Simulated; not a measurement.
# How settings change the result for Σ7 (111) twist boundary in Au (42 atoms), part 2 of 2

One fixed geometry of Σ7 (111) twist boundary in Au (42 atoms) is solved on a ladder of settings. A setting counts as converged where the r.m.s. difference of forces stays under 1 % of the r.m.s. force.

Kohn-Sham DFT, PBE, PAW (set soft_2), plane waves.

The cell: 42 Au. The host structure and its lattice constant were typed by rule, without a check against the phase diagram. The levels lack spin–orbit coupling.

So far. Step 4 (Own harder PAW set (617 eV)): Forces differ from the reference by 0.18 meV/Å r.m.s., 0.20 % of their size; the pressure by +0.065 GPa. It took 4.5 min and 10 cycles; the reference's time can't be set against it, since the two runs asked for unlike analyses. Step 5 (Cutoff 200 eV): Forces differ from the reference by 307 meV/Å r.m.s., 345 % of their size, far over a tolerance of 1 %; the energy by +9653 meV/atom and the pressure by +5.1 GPa. The setting is coarser than the default on purpose.

## Step 6: Support functions medium

The cell is solved in localised support functions. The level medium gives here a grid of 36×36×72 points and a radius of 3.91 Å.

This step: Kohn-Sham DFT, PBE, PAW (set soft_2), localised support functions (medium).

Contents of input.yaml:

```yaml
crystal:
  lattice:
    - [7.62924, 0.0, 0.0]
    - [3.81462, 6.60712, 0.0]
    - [0.0, 0.0, 14.29084]
  atoms:
    [... the 42 atom lines of step 2 ...]
kpoints:
  mp_grid: { grid: [3, 3, 1] }
hamiltonian:
  xc: pbe
scf:
  occupations: { method: cold, width: 0.15 }
  eigensolver: { kind: { support_functions: { accuracy: medium } } }
  mixing: { beta: 0.4 }
  max_iter: 150
output:
  forces: true
  stress: true
```

Run with:

```sh
$ dft run input.yaml --threads 4 --pin off --max-ram 8192MiB --backend cpu --events-out ev --progress --plain --runs-dir out
```

Numbers of over 12 decimals in the logs are rounded to 6 here.

What it wrote:

```text
Warning: scf.eigensolver.kind.support_functions: disabling space-group detection — the functions' gradient is summed over unrotated k-points, so no spatial operation reduces the k-mesh or symmetrises the density; time reversal is kept, so that k and −k are solved as one point where they differ and the mesh holds both, and exact exchange and, on two spinor components, a DFT+U term hold to it where the run has them: [...]
settings of this run that can trade accuracy for cost: scf.eigensolver.kind.support_functions [...]
[...]
Crystal: 42 atoms, lattice volume = 720.363 Å³
Basis set: ecut = 420 eV, 14093 PW (Γ), exchange–correlation on 108×108×192 points (8 copies of the dense FFT grid, shifted against one another)
Bands: 479, of which v1, the nominal top of the filled ones, is band 399 counted from 1 (398 counted from 0)
Symmetry: 1 space group operations
k-points: 5 of 9 (time reversal used)
[...]
Eigensolver: Support functions (medium, 36×36×72 points, laid for a spacing of at most 0.220337 Å, radius 3.907043 Å, 1 species' potentials softened for the grid, 1 wholly corrected for its errors in the mean over positions, 1 with the egg-box correction, energy correction by stochastic trace)
[...]
SCF iter   1: F=—  HF=-552250.082438 eV  |F-HF|=—  |Δ(HF+E_count)|=         —  Δρ=4.96e-2  dr2=1.53e1  ethr=1.00e-1
[...]
SCF iter  25: F=—  HF=-552268.836846 eV  |F-HF|=—  |Δ(HF+E_count)|=   1.95e-3  S|Δr|=    0.00e0  Δρ=1.49e-5  dr2=1.38e-6  ethr=3.88e-11  κ⁻¹=1.7e-5(r=7)
SCF iter  26: F=-552268.838663 eV  HF=-552268.838663 eV  |F-HF|=4.22e-7  |Δ(HF+E_count)|=   1.82e-3  S|Δr|=    0.00e0  Δρ=1.04e-5  dr2=6.71e-7  ethr=3.88e-11
SCF 1 converged in 26 iterations: F = -552268.905975 eV  dr2 = 6.71e-7
[...]
SCF converged after 26 iterations
[...]
Free energy (F): -552268.905975 eV
[...]
Internal energy: -552268.778680 eV  (E = F + TS)
E sigma→0 (E₀):  -552268.863543 eV
Entropy (-TS):   -0.127295 eV (-3.031 meV/atom)
Fermi energy:    20.537214 eV
[...]
Σ components = -552268.905975   (vs F -552268.905975, Δ=0.00e0)
--- Forces (eV/Å), atoms counted from 1 ---
  atom   1  Au    -0.02609167    -0.04791393     0.04527867
  atom   2  Au    -0.00697334    -0.02595978    -0.05400646
  atom   3  Au    -0.06208607    -0.01421941     0.09550276
  atom   4  Au     0.01999253    -0.02505834     0.02150470
[...]
atom  42  Au    -0.01856199    -0.01677087     0.08288513
  max |Σ_I F_I| component: 2.24e-2 eV/Å
--- Stress (GPa, compression-positive) ---
        8.896299      -0.000382       0.000024
       -0.000382       8.906062      -0.000790
        0.000024      -0.000790      11.006134
  P = ⅓ Tr σ = 9.6028 GPa (96.028 kbar)
--- Band table (eV; the first three rows and the last of 5) ---
[...]
guard bands above this table: 69 of the run's 479 bands (output.publish_guard_bands: true publishes all)
[...]
```

It took 5.5 min on 4 threads of Arm Neoverse V2, shared host; peak memory 2.3 GiB.

The program notes that the band table was not solved further than the SCF left it and it switched symmetry off.

Keys that differ from the reference: support_functions.accuracy = "medium", scf.max_iter = 150 and scf.mixing.beta = 0.4.

Forces differ from the reference by 0.72 meV/Å r.m.s., 0.81 % of their size, within a tolerance of 1 %; the energy by -1.5 meV/atom and the pressure by +0.024 GPa. It took 5.5 min and 26 cycles; the reference's time can't be set against it, since the two runs asked for unlike analyses.

## Step 7: What each setting buys

Each row is set against the plane-wave reference (Kohn-Sham DFT, PBE, PAW (set soft_2), plane waves; r.m.s. force component 0.0891 eV/Å). Energies are set beside the reference only for runs with its functional, potentials and electron count. The program adds a Pulay correction for the finite basis to its stress, so pressure follows the cutoff otherwise than in a code without one. Times are for 4 threads of Arm Neoverse V2, shared host. The reference's time includes the DOS and grids, which some other runs skip.

| run | Δ force, r.m.s. (meV/Å) | share of r.m.s. force (%) | Δ energy (meV/atom) | Δ pressure (GPa) | cycles | time | host memory (GiB) |
| --- | --- | --- | --- | --- | --- | --- | --- |
| reference | - | - | - | - | 7 | 2.4 min | 4.8 |
| functional r2SCAN (500 eV) | 5.00 | 5.61 | - | -3.80 | 9 | 4 min | 5.4 |
| own harder PAW set (617 eV) | 0.181 | 0.203 | - | 0.065 | 10 | 4.5 min | 4.3 |
| cutoff 200 eV | 307 | 345 | 9653 | 5.11 | 9 | 60 s | 2.8 |
| support functions medium | 0.719 | 0.807 | -1.49 | 0.0237 | 26 | 5.5 min | 2.3 |

## Step 8: What the reference run shows

With the settings judged, the reference run is read for its physics.

Neighbours are counted within 3.23 Å (Au-Au).

Length of the force by element and coordination:

| element | coordination | atoms | mean length of the force (eV/Å) | spread | least | most |
| --- | --- | --- | --- | --- | --- | --- |
| Au | all | 42 | 0.129 | 0.0855 | 0.025 | 0.299 |
| Au | 10 | 8 | 0.269 | 0.0327 | 0.214 | 0.299 |
| Au | 11 | 12 | 0.142 | 0.0618 | 0.0699 | 0.237 |
| Au | 12 | 22 | 0.0698 | 0.0266 | 0.025 | 0.128 |

By region:

| region | atoms | mean length of the force (eV/Å) |
| --- | --- | --- |
| lower grain | 21 | 0.129 |
| upper grain | 21 | 0.129 |

Density of states as counts of states in windows of 1 eV (from the Fermi level), total and the larger projections:

| from (eV) | to (eV) | total | Au d | lower grain | upper grain | Au s |
| --- | --- | --- | --- | --- | --- | --- |
| -18 | -10 | 0.0 | 0.0 | 0.0 | 0.0 | 0.0 |
| -10 | -9 | 1.8 | 0.0 | 0.9 | 0.9 | 1.7 |
| -9 | -8 | 5.6 | 0.3 | 2.8 | 2.8 | 5.2 |
| -8 | -7 | 19.2 | 9.3 | 9.6 | 9.6 | 9.8 |
| -7 | -6 | 64.6 | 54.8 | 32.2 | 32.2 | 9.5 |
| -6 | -5 | 73.7 | 70.1 | 36.5 | 36.5 | 2.8 |
| -5 | -4 | 94.7 | 89.4 | 46.7 | 46.7 | 3.8 |
| -4 | -3 | 76.5 | 72.5 | 37.6 | 37.6 | 2.6 |
| -3 | -2 | 85.9 | 83.0 | 42.6 | 42.6 | 2.1 |
| -2 | -1 | 27.6 | 24.1 | 13.5 | 13.5 | 2.9 |
| -1 | 0 | 12.9 | 5.5 | 5.4 | 5.4 | 5.3 |
| 0 | 1 | 12.0 | 3.5 | 4.5 | 4.5 | 5.6 |
| 1 | 2 | 10.1 | 1.5 | 2.6 | 2.6 | 3.7 |
| 2 | 3 | 12.9 | 1.7 | 4.4 | 4.4 | 7.0 |
| 3 | 4 | 14.7 | 1.4 | 4.9 | 4.9 | 8.3 |
| 4 | 5 | 10.4 | 0.5 | 2.1 | 2.1 | 3.6 |

The stored curve holds about 462 of the 798 electrons; the rest, give or take the few that broadening carries across the Fermi level, lie in deeper levels below its range.

The levels nearest the highest filled one (over half full), pooled over k-points and spins:

| level less the highest filled one (eV) | occupation |
| --- | --- |
| -0.433 | 2.00 |
| -0.351 | 2.02 |
| -0.344 | 2.02 |
| -0.294 | 2.06 |
| 0 | 1.05 |
| 0 | 1.05 |
| 0.0055 | 0.992 |
| 0.018 | 0.873 |
| 0.0257 | 0.801 |
| 0.0257 | 0.801 |
| 0.0484 | 0.606 |
| 0.0484 | 0.606 |

Planar average of the electrostatic potential energy along the normal, with the Fermi level as zero, after a running mean with a triangular window 4 Å wide at its base:

| height (Å) | potential energy (eV) |
| --- | --- |
| 0.0 | -8.69 |
| 0.4 | -8.86 |
| 0.7 | -8.83 |
| 1.2 | -8.73 |
| 1.6 | -8.78 |
| 2.1 | -8.95 |
| 2.4 | -9.01 |
| 2.8 | -8.98 |
| 3.3 | -8.81 |
| 3.6 | -8.73 |
| 4.0 | -8.76 |
| 4.5 | -8.86 |
| 4.9 | -8.75 |
| 5.2 | -8.55 |
| 5.7 | -8.19 |
| 6.1 | -8.04 |
| 6.4 | -8.13 |
| 6.8 | -8.48 |
| 7.3 | -8.77 |
| 7.7 | -8.86 |
| 8.0 | -8.78 |
| 8.5 | -8.72 |
| 8.9 | -8.83 |
| 9.2 | -8.95 |
| 9.7 | -9.02 |
| 10.1 | -8.93 |
| 10.6 | -8.76 |
| 10.9 | -8.72 |
| 11.3 | -8.80 |
| 11.8 | -8.85 |
| 12.1 | -8.75 |
| 12.5 | -8.43 |
| 13.0 | -8.10 |
| 13.4 | -8.07 |
| 13.7 | -8.23 |
| 14.1 | -8.59 |

Valence density in the ca plane at fractional y = 0.057, with atoms of Au within 0.2 Å of it. It is the smooth field of the valence electrons, not physical close to the nuclei.

Ten steps, logarithmic in the rise over the least value, from '0' (0 e/Å³) to '9' (13 e/Å³), each cell a mean:
```
9863112210001110013566421233211123321257
9873111110001111125798631111100011111258
8753123321001221126899741111100001100146
5432246653111111125798631112100012210124
2211368985211110013566421112111245531011
1111379996210100001233200111111468863101
1111378985211111000011000011112589985211
1111246763223443100010000011112589985211
1100023322246876310111000123211468863111
1100001111258997421111112466531235531001
1100001111258997421111113688752112210001
2210012221147886310111113799862111100001
5532123321124553100121113688752112110024
7753123321001221001233212456531123211136
8863112211001111013566421122211133321247
8763111110012332113677531111100123321136
5542112211124553113677521223210112210024
2211123332135664212455322355421111110012
2111134542235663201222212577631122210001
4321134542123442100111112577642123321013
7652123431111221001232212456531233321136
```
Columns run along c (14.3 Å), rows up along a (7.6 Å). Atoms in or near the plane, at fractional coordinates: Au at (0.18, 0.73), Au at (0.34, 0.50), Au at (0.84, 0.66).

Electrostatic potential energy in the ca plane at fractional y = 0.057, with atoms of Au within 0.2 Å of it. With pseudopotentials it is smooth inside the atoms' cores, unlike the true potential.

Ten even steps from '0' (-30 eV) to '9' (23 eV), each cell a mean:
```
0037999999999999998534699988899988899851
0027999999999999995100379999999999999850
0148998889999999984000179999999999999972
5689963347999999995100379999999999999997
9999830004899999998534699999999975579999
9999710003899999999888999999999730037999
9999820004899999999999999999999500006999
9999963247997668999999999999999500006999
9999998789973114899999999988899730037999
9999999999950001699999999743589976679999
9999999999950001699999998300159999999999
8899999899972003799999997200048999999999
5579998889997557999999998300159999999997
0148998889999999999877899743589988899973
0027999899999999998533689988999987799961
0148999999998889997311489999999988899973
4579999999986457997412589988899999999986
8899998789985236998755799754689999999999
9999986578985347999988998521379998999999
7789986568997678999999998521379987899998
2368987789999999999988999744589987789974
```
Columns run along c (14.3 Å; values clipped at the 3rd and 97th percentile), rows up along a (7.6 Å). Atoms in or near the plane, at fractional coordinates: Au at (0.18, 0.73), Au at (0.34, 0.50), Au at (0.84, 0.66).

Forces differ by site in this geometry: Au atoms with 10 neighbours bear 0.27 eV/Å on average, against 0.070 eV/Å for those with 12. Within 0.4 eV of the Fermi level the largest share is Au s (60 % of the projected weight).

## Step 9: Structure statistics

Bonds and neighbours are counted at the geometry of the runs.

Density 19.1 g/cm³, 17.15 Å³ an atom.

Pair distribution function in bins of 0.2 Å:

| r (Å) | total |
| --- | --- |
| 2.60 | 0.32 |
| 2.80 | 6.12 |
| 3.00 | 2.80 |
| 3.20 | 0.23 |
| 3.40 | 0.23 |
| 3.60 | 0.23 |
| 3.80 | 0.16 |
| 4.00 | 1.31 |
| 4.20 | 0.69 |
| 4.40 | 0.20 |
| 4.60 | 0.19 |
| 4.80 | 0.65 |
| 5.00 | 4.60 |
| 5.20 | 0.40 |
| 5.40 | 0.50 |
| 5.60 | 0.59 |
| 5.80 | 1.84 |
| 6.00 | 0.38 |
| 6.20 | 0.34 |
| 6.40 | 2.10 |
| 6.60 | 0.67 |
| 6.80 | 0.27 |
| 7.00 | 0.84 |
| 7.20 | 0.82 |
| 7.40 | 0.67 |
| 7.60 | 3.18 |
| 7.80 | 0.82 |

Bonds by pair of elements; cutoffs follow the first minimum of g(r), held within bounds set by covalent radii, and pairs that aren't listed don't count as bonded:

| pair A-B | cutoff (Å) | bonds | mean length (Å) | spread (Å) | shortest (Å) | B about A | A about B |
| --- | --- | --- | --- | --- | --- | --- | --- |
| Au-Au | 3.23 | 238 | 2.88 | 0.068 | 2.62 | 11.3 | 11.3 |

How many atoms have how many bonded neighbours:

| element | mean | 10 | 11 | 12 |
| --- | --- | --- | --- | --- |
| Au | 11.3 | 8 | 12 | 22 |

The first maximum of g(r) stands at about 2.88 Å. By these cutoffs 52 % of Au atoms have 12 bonded neighbours.

Local excerpt of 11 atoms (numbers count through the whole input) about Au25, which has 10 bonded neighbours where the commonest count for Au is 12; x, y, z are measured from there.

| atom | x | y | z | distance (Å) | bonds | Fx | Fy | Fz (eV/Å) |
| --- | --- | --- | --- | --- | --- | --- | --- | --- |
| Au25 | 0.00 | 0.00 | 0.00 | 0.00 | 10 | -0.030 | 0.068 | 0.278 |
| Au21 | -0.71 | -0.12 | -2.53 | 2.63 | 10 | 0.023 | 0.055 | -0.270 |
| Au28 | 2.65 | -0.95 | -0.06 | 2.81 | 12 | -0.011 | 0.001 | -0.086 |
| Au29 | 1.57 | 0.31 | 2.32 | 2.82 | 12 | 0.012 | -0.042 | -0.047 |
| Au22 | 2.08 | 1.94 | -0.05 | 2.84 | 11 | -0.066 | -0.058 | 0.148 |
| Au35 | -0.61 | -1.60 | 2.29 | 2.86 | 12 | -0.020 | -0.024 | 0.072 |
| Au26 | -1.18 | 1.23 | 2.31 | 2.87 | 12 | -0.020 | 0.015 | -0.001 |
| Au39 | -0.71 | 2.82 | 0.00 | 2.91 | 10 | 0.024 | -0.055 | 0.270 |
| Au34 | 0.45 | -2.88 | -0.08 | 2.92 | 12 | 0.045 | 0.010 | 0.040 |
| Au23 | -2.80 | 0.84 | -0.03 | 2.92 | 11 | 0.078 | 0.010 | 0.171 |
| Au31 | -2.25 | -1.91 | -0.06 | 2.95 | 11 | -0.043 | 0.021 | 0.052 |

The column of bonds counts only the pairs Au-Au within 3.23 Å; other neighbours, such as metal atoms beside each other in a compound, aren't counted, and periodic images can show an atom twice.

## Step 10: Summary of results

```json
{
 "free energy per atom": "-13149.2582 eV/atom",
 "density": "19.07 g/cm³",
 "pressure": "9.579 GPa",
 "r.m.s. force component": "0.08912 eV/Å",
 "wall time of the 5 DFT runs": "17 min"
}
```

No finished run tests a higher cutoff or a denser k-mesh on its own, so convergence there is open, and in a cell without a clear gap sampling can be the largest error. Of the numerical variants, support functions medium (0.81 %) stays within 1 % of the reference; cutoff 200 eV (345 %) lies over 1 %. Among the changes of functional, dispersion, potentials or spin set against this reference, functional r2SCAN (500 eV) moves the forces most, by 5.0 meV/Å r.m.s. (5.6 %). At 42 atoms the run with support functions medium takes roughly 2.3 times the time of plane waves (whose run also made extra analyses, so the like-for-like ratio is larger), in 26 SCF cycles against 7. Differences between support functions and plane waves include what basis error the plane-wave run still has.

12 levels are partly filled, by over 2 % (on the run's k-points), as in a metal. Forces differ by site in this geometry: Au atoms with 10 neighbours bear 0.27 eV/Å on average, against 0.070 eV/Å for those with 12. With the cutoffs above, 52 % of Au atoms have 12 bonded neighbours.

What to keep in mind: The pressure of 9.6 GPa means that a free cell would grow at this level.

[Logs are printed without paths, hosts, clocks, repeated set-up lines and the standing remarks that a program may print on its own settings, such as how far it seeks lower states.]

[Hosts, paths, dates, database ids (printed as entryN), source tags and the programs' standing remarks are cut or masked in the printed files.]
